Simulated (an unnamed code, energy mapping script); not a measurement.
## CrI2 in a distorted CdI2 structure: energy mapping under HSE06

How strongly do the moments of CrI2 in a distorted CdI2 structure couple under HSE06? The plan is to run several orders and fit a Heisenberg model.

Main program and level: unnamed code; HSE06; plane waves, collinear spin, no spin–orbit coupling.

## Step 1: The starting structure

It takes space group C2/m (No. 12, monoclinic). Conventional cell: a = 6.920 Å, b = 4.218 Å, c = 6.633 Å, α = 90.00°, β = 91.68°, γ = 90.00°. Cr has 6 I at 2.75 to 2.95 Å nearest. Nearest to I lie 3 Cr at 2.75 to 2.95 Å. CdI2 prototype, lattice guessed from radii. Farther neighbours and most contacts between anions are not listed.

Structure file:

```cif
data_structure
_symmetry_space_group_name_H-M 'C2/m'
_symmetry_Int_Tables_number 12
_cell_length_a 6.9204
_cell_length_b 4.2185
_cell_length_c 6.6330
_cell_angle_alpha 90.000
_cell_angle_beta 91.682
_cell_angle_gamma 90.000
_cell_volume 193.56
loop_
_atom_site_label
_atom_site_type_symbol
_atom_site_symmetry_multiplicity
_atom_site_Wyckoff_symbol
_atom_site_fract_x
_atom_site_fract_y
_atom_site_fract_z
_atom_site_occupancy
Cr1 Cr 2 a 0.00000 0.00000 0.00000 1
I1 I 4 i 0.32519 0.00000 0.24730 1
```

This cell was built for the study (CdI2 prototype, lattice guessed from radii), not taken from an experiment; the compound need not form in this structure.

The cell was relaxed beforehand in the unnamed code under PBE with U = 2.8 eV on Cr d, ortho-atomic projectors, D3(BJ) dispersion, from parallel moments.

Exact exchange localises the open shell without a U to choose, and it is dear.

## Step 2: Run 1 (parallel; cell A, 6 atoms)

The parallel order is the zero of energy for this cell and mesh.

input.yaml

```yaml
crystal:
  lattice:
    - [4.050920958, -0.096700841, 0.050933383]
    - [-0.167589208, 7.209856341, 0.050933383]
    - [-1.857625668, -3.508056338, 6.58134481]
  atoms:
    - { symbol: Cr, position: [0.0, 0.0, 0.0], spin: 3.0 }
    - { symbol: Cr, position: [0.5, 0.5, 0.0], spin: 3.0 }
    - { symbol: I, position: [0.135866631, 0.461054022, 0.247295435] }
    - { symbol: I, position: [0.635866631, 0.961054022, 0.247295435] }
    - { symbol: I, position: [0.864133369, 0.538945978, 0.752704565] }
    - { symbol: I, position: [0.364133369, 0.038945978, 0.752704565] }
magnetization:
  spin_polarized: true
kpoints:
  mp_grid: { grid: [5, 3, 3] }
hamiltonian:
  xc: hse06
scf:
  occupations: { method: fermi_dirac, width: 0.05 }
output:
  eigenvalues: true
```

Launch:

```sh
> dft run input.yaml --threads 4 --pin off --max-ram 8192MiB --backend cpu --events-out ev --progress --plain --runs-dir out
```

Numbers of over 12 decimals in the logs are rounded to 6 here.

Output:

```text
Engine: dft, aarch64-unknown-linux-gnu
Pseudopotentials: kind: paw
Pseudopotential: Cr, paw, valence charge 14, recommended cutoff 420 eV (normal), Cr.paw
Pseudopotential: I, paw, valence charge 17, recommended cutoff 420 eV (normal), I.paw
Functional definition: HSE06
  parameter a = 0.25
  parameter omega = 0.11/bohr
  exchange = pbe_x - a*pbe_x_sr(omega) + a*exact_x_sr(omega)
  correlation = pbe_c
Crystal: 6 atoms, lattice volume = 193.557 Å³
Basis set: ecut = 420 eV, 3779 PW (Γ)
Bands: 62, of which v1, the nominal top of the filled ones, is band 48 counted from 1 (47 counted from 0)
Symmetry: 4 space group operations
Space group: C2/m (ITA 12), of the structure as read, at distance tolerance 5.8e-5 Å
Magnetic group: BNS 12.58 (UNI 65), of the structure as read, at distance tolerance 5.8e-5 Å
k-points: 23 of 45
Non-local potential: Cr, projectors of the file, l = 0: 3, l = 1: 2, l = 2: 3, l = 3: 1
Non-local potential: I, projectors of the file, l = 0: 2, l = 1: 2, l = 2: 2, l = 3: 2
PAW form: soft (Blöchl's): semilocal exchange-correlation on the pseudo side does not see the compensation charge
PAW frozen core: Cr, regenerated for the run's functional, and the local potential with it (the file was generated under x = pbe(κ = 0.804, μ = 0.219515), c = pbe(β = 0.066725))
PAW frozen core: I, regenerated for the run's functional, and the local potential with it (the file was generated under x = pbe(κ = 0.804, μ = 0.219515), c = pbe(β = 0.066725))
PAW one-centre angular grid: Cr, 590 points (default); XC on 64 Gauss nodes
PAW one-centre angular grid: I, 590 points (default); XC on 96 Gauss nodes
Initial density: superposition of atomic densities (chi_scale 0.1, normalization cell, long waves kept (reshape's long-wave potential 0.09 eV rms))
Starting moments: Σ|m| = 6 μB on 2 of 6 sites
Initial wavefunctions: pseudopotential atomic-orbital guess
Functional: x = pbe(κ = 0.804, μ = 0.219515), c = pbe(β = 0.066725), warm-up for x = pbe(κ = 0.804, μ = 0.219515) + 0.25 (exact − pbe) at short range (hse, ω = 0.207870 Å⁻¹), c = pbe(β = 0.066725); HSE06 as pw.x's `hse` composes it (authors' and Libxc's form: `xc: wpbeh`)
iter 1 solved again at ethr=1.15e-2 eV; its pass at ethr=1.00e-1 eV (dr2=1.11e1 eV) is discarded
SCF iter   1: F=—  HF=-36809.315975 eV  |F-HF|=—  |Δ(HF+E_count)|=         —  Δρ=4.21e-2 (↑4.21e-2 ↓1.92e-2)  dr2=1.10e1  dr2_m=9.49e-1  M=7.946 μB ∫|m|=8.090 μB  β_m=1.00  ethr=1.15e-2  ⟨swp⟩=5.0  Hψ=14035  notcnv=0
preconditioner: auto → Kerker (q_TF=auto, 2.427 Å⁻¹)  [metal: Δε(μ)=0.013 eV  Ē_g=8.143 eV  σ=0.050 eV  W_gap=0.06  n_scr=44 (ndim 8)  ℏωp=16.9 eV  f_vac=0.059  D(μ)=4.54/eV (n_scr^D=32)]
spin=Collinear: Kerker preconditioning applied to the charge; magnetization (m = ρ↑ − ρ↓) channel mixes plain (no charge-response kernel on spin).
SCF iter   2: F=—  HF=-36808.761165 eV  |F-HF|=—  |Δ(HF+E_count)|=   5.55e-1  Δρ=1.38e-2 (↑1.38e-2 ↓1.01e-2)  dr2=3.08e0  dr2_m=3.18e-2  M=8.000 μB ∫|m|=8.282 μB  β_m=1.00  ethr=1.14e-2  ⟨swp⟩=2.9  Hψ=6043  notcnv=0  defer=3
SCF iter   3: F=—  HF=-36808.668812 eV  |F-HF|=—  |Δ(HF+E_count)|=   9.24e-2  Δρ=8.44e-3 (↑8.44e-3 ↓6.31e-3)  dr2=1.21e0  dr2_m=5.75e-3  M=8.000 μB ∫|m|=8.336 μB  β_m=1.00  ethr=3.21e-3  ⟨swp⟩=4.1  Hψ=6249  notcnv=0  defer=13
SCF iter   4: F=—  HF=-36808.600775 eV  |F-HF|=—  |Δ(HF+E_count)|=   6.80e-2  Δρ=3.48e-3 (↑3.48e-3 ↓2.92e-3)  dr2=1.43e-1  dr2_m=3.24e-3  M=8.000 μB ∫|m|=8.372 μB  β_m=1.00  ethr=1.26e-3  ⟨swp⟩=5.0  Hψ=7218  notcnv=0  defer=14
SCF iter   5: F=—  HF=-36808.626636 eV  |F-HF|=—  |Δ(HF+E_count)|=   2.59e-2  Δρ=1.65e-3 (↑1.61e-3 ↓1.65e-3)  dr2=6.43e-2  dr2_m=3.65e-4  M=8.000 μB ∫|m|=8.396 μB  β_m=1.00  ethr=1.49e-4  ⟨swp⟩=4.0  Hψ=6158  notcnv=0  defer=10
SCF iter   6: F=—  HF=-36808.651063 eV  |F-HF|=—  |Δ(HF+E_count)|=   2.44e-2  Δρ=1.94e-3 (↑1.94e-3 ↓1.03e-3)  dr2=1.33e-2  dr2_m=8.84e-4  M=8.000 μB ∫|m|=8.414 μB  β_m=1.00  ethr=6.70e-5  ⟨swp⟩=5.1  Hψ=7279  notcnv=0  defer=26
SCF iter   7: F=—  HF=-36808.667484 eV  |F-HF|=—  |Δ(HF+E_count)|=   1.64e-2  Δρ=7.56e-4 (↑7.56e-4 ↓4.99e-4)  dr2=5.14e-3  dr2_m=7.99e-5  M=8.000 μB ∫|m|=8.418 μB  β_m=1.00  ethr=1.39e-5  ⟨swp⟩=3.2  Hψ=7261  notcnv=0  defer=6
SCF iter   8: F=—  HF=-36808.677490 eV  |F-HF|=—  |Δ(HF+E_count)|=   1.00e-2  Δρ=4.98e-4 (↑4.98e-4 ↓3.19e-4)  dr2=1.24e-3  dr2_m=2.63e-5  M=8.000 μB ∫|m|=8.415 μB  β_m=0.30  ethr=5.36e-6  ⟨swp⟩=3.0  Hψ=5254  notcnv=0  defer=4
Mixer restart at iter 8: flushing history
spin-set hold released at iteration 8 (site moments contracting): the magnetisation degrees of freedom join the quasi-Newton model from the next iteration; the mixer history was flushed
[...]
eigensolver tolerance schedule: the retry pair's looser diagonalisation over-reported the residual by 0.18 of it (diagonalisation noise at 0.19 of the residual, at the tolerance the schedule requests for it); recorded, not acted on — ethr = c·dr2/N_el stays at c = 1.0e-1
[...]
SCF 1 converged in 18 iterations: F = -36808.688101 eV  dr2 = 6.22e-10
  greatest PAW one-centre occupation: 1.000 electrons in one spin orbital (limit 2), on the Cr atom at site 1 (counted from 0), in its partial waves of l = 0
Initial density: handed on by an earlier stage of this run
[...]
SCF 2 stopped early in 7 iterations: F = -36827.859760 eV  dr2 = 8.43e-6
  greatest PAW one-centre occupation: 1.001 electrons in one spin orbital (limit 2), on the Cr atom at site 1 (counted from 0), in its partial waves of l = 1
hybrid outer 1: dexx = +4.694e-1 eV, tail = 1.27e-3 eV
Exchange kernel: α = 0.2500, screened, ω = 0.2079 Å⁻¹, Wigner–Seitz truncation, v(0) = 1046.0999 eV·Å³, q-mesh 5×3×3, nearest image of the exchange supercell L = 20.26 Å, pair-density grid 18×30×32, without the augmentation charges, whose exchange is taken in its separable form by FFT convolution over the k-point mesh (sized by the pseudopotential files, 27×45×45 at the most), smooth part of the exact exchange by density-matrix convolution
Frozen-core exchange: fock
[...]
preconditioner: auto → none  [insulator: Δε(μ)=1.481 eV  Ē_g=10.609 eV  σ=0.050 eV  W_gap=1.00  n_scr=44 (ndim 8)  ℏωp=16.9 eV  f_vac=0.084  D(μ)=0.00/eV (n_scr^D=0)]
[...]
SCF iter   3: F=—  HF=-36827.858228 eV  |F-HF|=—  |Δ(HF+E_count)|=   7.27e-6  Δρ=4.98e-5 (↑4.98e-5 ↓9.17e-6)  dr2=3.84e-6  dr2_m=1.37e-6  M=8.000 μB ∫|m|=8.402 μB  β_m=0.82  ethr=6.75e-9  ⟨swp⟩=4.1  Hψ=6370  notcnv=0  defer=15
SCF iter   4: F=—  HF=-36827.858235 eV  |F-HF|=—  |Δ(HF+E_count)|=   6.57e-6  Δρ=3.66e-5 (↑3.66e-5 ↓1.58e-5)  dr2=1.27e-5  dr2_m=5.05e-7  M=8.000 μB ∫|m|=8.403 μB  β_m=0.73  ethr=2.10e-9  ⟨swp⟩=4.7  Hψ=8599  notcnv=0  defer=15
SCF iter   5: F=—  HF=-36827.858235 eV  |F-HF|=—  |Δ(HF+E_count)|=   8.95e-9  Δρ=2.93e-5 (↑2.93e-5 ↓7.79e-6)  dr2=2.71e-6  dr2_m=3.45e-7  M=8.000 μB ∫|m|=8.403 μB  β_m=0.36  ethr=2.10e-9  ⟨swp⟩=4.6  Hψ=8061  notcnv=0  defer=13
iter 6 solved again at ethr=1.32e-10 eV; its pass at ethr=1.91e-9 eV (dr2=1.27e-7 eV) is discarded
SCF iter   6: F=—  HF=-36827.858236 eV  |F-HF|=—  |Δ(HF+E_count)|=   1.76e-6  Δρ=1.50e-5 (↑1.50e-5 ↓2.95e-6)  dr2=6.25e-7  dr2_m=1.27e-7  M=8.000 μB ∫|m|=8.403 μB  β_m=0.45  ethr=1.32e-10  ⟨swp⟩=4.1  Hψ=12150  notcnv=0  defer=45
SCF iter   7: F=—  HF=-36827.858239 eV  |F-HF|=—  |Δ(HF+E_count)|=   2.63e-6  Δρ=7.88e-6 (↑7.88e-6 ↓2.18e-6)  dr2=1.90e-7  dr2_m=3.46e-8  M=8.000 μB ∫|m|=8.403 μB  β_m=0.73  ethr=1.31e-10  ⟨swp⟩=5.4  Hψ=8415  notcnv=0  defer=14
SCF iter   8: F=-36827.858240 eV  HF=-36827.858240 eV  |F-HF|=3.13e-10  |Δ(HF+E_count)|=   1.01e-6  Δρ=4.04e-6 (↑4.04e-6 ↓1.31e-6)  dr2=2.50e-8  dr2_m=9.35e-9  M=8.000 μB ∫|m|=8.403 μB  ethr=3.89e-11  ⟨swp⟩=5.5  Hψ=10036  notcnv=0  defer=11
SCF 3 converged in 8 iterations: F = -36827.858240 eV  dr2 = 2.50e-8
hybrid outer 2: dexx = +1.986e-4 eV, tail = 4.60e-6 eV, Δε = 1.38e-2 eV (about 2.58e-3 eV left of the loop's levels)
Exchange kernel: α = 0.2500, screened, ω = 0.2079 Å⁻¹, Wigner–Seitz truncation, v(0) = 1046.0999 eV·Å³, q-mesh 5×3×3, nearest image of the exchange supercell L = 20.26 Å, pair-density grid 18×30×32, without the augmentation charges, whose exchange is taken in its separable form by FFT convolution over the k-point mesh (sized by the pseudopotential files, 27×45×45 at the most), smooth part of the exact exchange by density-matrix convolution
Frozen-core exchange: fock
SCF iter   1: F=—  HF=-36827.858242 eV  |F-HF|=—  |Δ(HF+E_count)|=         —  Δρ=1.01e-5 (↑1.01e-5 ↓1.42e-6)  dr2=1.45e-7  dr2_m=4.95e-8  M=8.000 μB ∫|m|=8.403 μB  β_m=0.30  ethr=8.54e-9  ⟨swp⟩=8.2  Hψ=6658  notcnv=0
SCF iter   2: F=—  HF=-36827.858242 eV  |F-HF|=—  |Δ(HF+E_count)|=   1.16e-7  Δρ=9.35e-6 (↑9.35e-6 ↓1.40e-6)  dr2=6.75e-8  dr2_m=4.52e-8  M=8.000 μB ∫|m|=8.403 μB  β_m=0.65  ethr=1.09e-10  ⟨swp⟩=4.3  Hψ=5948  notcnv=0  defer=27
SCF iter   3: F=-36827.858242 eV  HF=-36827.858242 eV  |F-HF|=4.00e-10  |Δ(HF+E_count)|=   5.52e-8  Δρ=4.07e-6 (↑4.07e-6 ↓1.26e-6)  dr2=1.32e-8  dr2_m=1.07e-8  M=8.000 μB ∫|m|=8.402 μB  ethr=5.47e-11  ⟨swp⟩=4.8  Hψ=6562  notcnv=0  defer=20
SCF 4 converged in 3 iterations: F = -36827.858242 eV  dr2 = 1.32e-8
hybrid outer 3: dexx = +3.572e-7 eV, tail = 2.30e-7 eV, Δε = 7.90e-4 eV (about 8.54e-4 eV left of the loop's levels)
this state was not tested for a lower state beside it, because the functional holds exact exchange (a hybrid, or Hartree-Fock), whose exchange loop this test does not read (fock_operator); the stability check (scf.self_checks: high) cannot read this state: a pseudopotential is PAW: the check reads norm-conserving sets alone
hybrid SCF converged: 3 outer / 18 inner (+18 warm-up), last move |dexx| = 3.57e-7 eV, tail = 2.30e-7 eV
Magnetization: 8.0000 μB (52.0000 up, 44.0000 down)
Absolute magnetization: 8.4046 μB (∫|ρ↑−ρ↓|, with the PAW one-centre terms)
Spin contamination: 0.0960 ħ² per cell (⟨S²⟩ above its minimum at these occupations)
Per-site moments (μB) at R_I (Å): [(3.707843, 1.132566), (3.707843, 1.132566), (-0.026401, 1.132566), (-0.026401, 1.132566), (-0.026401, 1.132566), (-0.026401, 1.132566)]
Free energy (F): -36827.858242 eV
Frozen-core exchange: fock
Harris-Foulkes:  -36827.858242 eV  (|F-HF|=4.00e-10)
Internal energy: -36827.858242 eV  (E = F + TS)
E sigma→0 (E₀):  -36827.858242 eV
Entropy (-TS):   -0.000000 eV (-0.000 meV/atom)
Fermi energy:    7.788574 eV
--- Per-component energies (eV) ---
  E_band       = -2271.326601
  E_kinetic    = 1437.319150
  E_local      = -12147.726399  (includes V_loc(G=0)·N_el)
  E_nonlocal   = -190.216264
  E_hartree    = 5941.956706
  E_xc         = -631.454368
  E_vxc        = -688.201621  (∫ρ·V_xc dr)
  E_exx        = -315.772935  (= α·E_x^exact, valence–valence)
  E_paw        = -21526.465182  (= ΣΔE_a)
  E_vpaw       = -1934.874483  (= ΣTr[D̂ρ^β])
  E_aug_tail   = 0.000674  (compensation charges beyond the density's cutoff)
  E_ewald      = -9393.687084
  E_core_change = -1.812539  (= ΣΔE_core)
  E_smearing   = -0.000000  (= −TS)
  E_closure    = 0.000000  (closes the sum)
  Σ components = -36827.858242   (vs F -36827.858242, Δ=7.28e-12)
--- Band table (eV; the first three rows and the last of 46) ---
  k-point 0 ↑: bands = [... 44 lower, 4.8786, 5.0278, 5.1154, 5.7238, 5.7803, 5.9436, 6.7192, 6.9213, ... 10 higher]
  k-point 1 ↑: bands = [... 44 lower, 4.5384, 4.7369, 5.1020, 5.1788, 5.6408, 5.6439, 6.6787, 7.0620, ... 10 higher]
  k-point 2 ↑: bands = [... 44 lower, 4.8781, 5.0893, 5.1851, 5.5204, 5.5694, 5.8308, 6.2881, 6.5349, ... 10 higher]
  k-point 22 ↓: bands = [... 44 lower, 10.1048, 10.5056, 11.2888, 11.2901, 11.5892, 11.7225, 11.7240, 11.8912, ... 10 higher]
```

It took 4.6 min on 4 threads of Arm Neoverse V1, shared host; peak memory 5 GiB; 18 min of CPU time.

Spin moment in the sphere by atom:

```
atom  spin moment in the sphere (μB)
 Cr1                            3.71
 Cr2                            3.71
  I3                           -0.03
  I4                           -0.03
  I5                           -0.03
  I6                           -0.03
```

The run ends ferromagnetic.

## Step 3: Compensated +− start in cell A (6 atoms)

This order reverses 2 of the 4 neighbours at 4.05 Å and 2 of the 2 neighbours at 4.22 Å, counted for an average magnetic atom.

input.yaml: that of step 2 with these lines changed.

```diff
@@ -7,3 +7,3 @@
     - { symbol: Cr, position: [0.0, 0.0, 0.0], spin: 3.0 }
-    - { symbol: Cr, position: [0.5, 0.5, 0.0], spin: 3.0 }
+    - { symbol: Cr, position: [0.5, 0.5, 0.0], spin: -3.0 }
     - { symbol: I, position: [0.135866631, 0.461054022, 0.247295435] }
```

Output:

```text
[...]
Crystal: 6 atoms, lattice volume = 193.557 Å³
Basis set: ecut = 420 eV, 3779 PW (Γ)
Bands: 62, of which v1, the nominal top of the filled ones, is band 48 counted from 1 (47 counted from 0)
Symmetry: 2 space group operations
[...]
k-points: 23 of 45
[...]
Starting moments: Σ|m| = 6 μB on 2 of 6 sites
Starting magnetic order: antiferromagnet; a translation exchanges its spin sublattices: spin-degenerate at every k-point
[...]
the translation (0.5, 0.5, 0) carries every atom to within crystal.symmetry.tolerance of an atom of its element with the starting moment reversed, but both spin channels are solved: under a hybrid functional one channel is solved only on norm-conserving pseudopotentials (hamiltonian.pseudopotentials.kind)
[...]
SCF iter  15: F=—  HF=-36808.659028 eV  |F-HF|=—  |Δ(HF+E_count)|=   1.04e-4  Δρ=1.07e-4 (↑1.07e-4 ↓8.88e-5)  dr2=8.61e-6  dr2_m=1.32e-5  M=-0.001 μB ∫|m|=8.303 μB  β_m=0.30  ethr=8.99e-9  ⟨swp⟩=3.2  Hψ=10400  notcnv=0
[...]
spin-set hold released at iteration 15 (site moments' squared step at or under half its running peak, from the soft ceiling on): the magnetisation degrees of freedom join the quasi-Newton model from the next iteration; the mixer history was flushed
SCF iter  16: F=—  HF=-36808.659095 eV  |F-HF|=—  |Δ(HF+E_count)|=   6.72e-5  Δρ=1.27e-4 (↑1.27e-4 ↓8.95e-5)  dr2=1.55e-5  dr2_m=1.60e-5  M=0.001 μB ∫|m|=8.302 μB  β_m=0.65  ethr=8.97e-9  ⟨swp⟩=3.0  Hψ=5376  notcnv=0
[...]
SCF iter  24: F=-36808.659180 eV  HF=-36808.659180 eV  |F-HF|=4.37e-11  |Δ(HF+E_count)|=  1.53e-10  Δρ=3.08e-7 (↑1.90e-7 ↓3.08e-7)  dr2=5.55e-10  dr2_m=2.90e-11  M=0.000 μB ∫|m|=8.302 μB  ethr=6.83e-12  ⟨swp⟩=3.5  Hψ=5560  notcnv=0
SCF 1 converged in 24 iterations: F = -36808.659180 eV  dr2 = 5.55e-10
[...]
Frozen-core exchange: fock
[...]
SCF 2 stopped early in 7 iterations: F = -36827.852663 eV  dr2 = 2.46e-5
[...]
hybrid outer 1: dexx = +4.280e-1 eV, tail = 1.30e-3 eV
[...]
Frozen-core exchange: fock
[...]
SCF 3 converged in 9 iterations: F = -36827.850824 eV  dr2 = 6.73e-8
[...]
Frozen-core exchange: fock
[...]
SCF 4 converged in 5 iterations: F = -36827.850827 eV  dr2 = 2.37e-8
[...]
Magnetization: 0.0000 μB (48.0000 up, 48.0000 down)
Absolute magnetization: 8.3764 μB (∫|ρ↑−ρ↓|, with the PAW one-centre terms)
[...]
Per-site moments (μB) at R_I (Å): [(3.688777, 1.132566), (-3.688770, 1.132566), (0.027513, 1.132566), (-0.027514, 1.132566), (0.027513, 1.132566), (-0.027514, 1.132566)]
Free energy (F): -36827.850827 eV
Frozen-core exchange: fock
[...]
Internal energy: -36827.850827 eV  (E = F + TS)
E sigma→0 (E₀):  -36827.850827 eV
Fermi energy:    7.690940 eV
[...]
--- Band table (eV; the first three rows and the last of 46) ---
  k-point 0 ↑: bands = [... 44 lower, 5.7024, 5.7892, 5.9465, 6.7156, 8.9650, 10.3842, 10.8216, 11.0755, ... 10 higher]
  k-point 1 ↑: bands = [... 44 lower, 5.2720, 5.6347, 5.6562, 6.7938, 9.0606, 10.2973, 11.0570, 11.1847, ... 10 higher]
  k-point 2 ↑: bands = [... 44 lower, 5.3848, 5.4956, 5.7858, 6.3910, 8.8850, 10.3682, 11.0184, 11.2783, ... 10 higher]
  k-point 22 ↓: bands = [... 44 lower, 4.6940, 5.0257, 5.2745, 6.6111, 9.1377, 10.5865, 11.1034, 11.2814, ... 10 higher]
```

The job ended after 5.4 min (4 threads; peak memory 5.1 GiB).

Spin moment in the sphere by atom:

```
atom  spin moment in the sphere (μB)
 Cr1                            3.69
 Cr2                           -3.69
  I3                            0.03
  I4                           -0.03
  I5                            0.03
  I6                           -0.03
```

The run ends antiferromagnetic, 3.71 meV a magnetic atom above the parallel order of its cell.

(Part 1 of 2 ends here.)

[Logs and program files are shortened in this print: banners, set-up blocks, solver, clock and traceback lines can be left out without a mark of their own.]

[Logs are printed without paths, hosts, clocks, repeated set-up lines and the standing remarks that a program may print on its own settings, such as how far it seeks lower states.]

[Hosts, paths, dates, database ids (printed as entryN), source tags and the programs' standing remarks are cut or masked in the printed files.]

[Where a cell is said to come from a database of computed structures, the database is the Materials Project.]
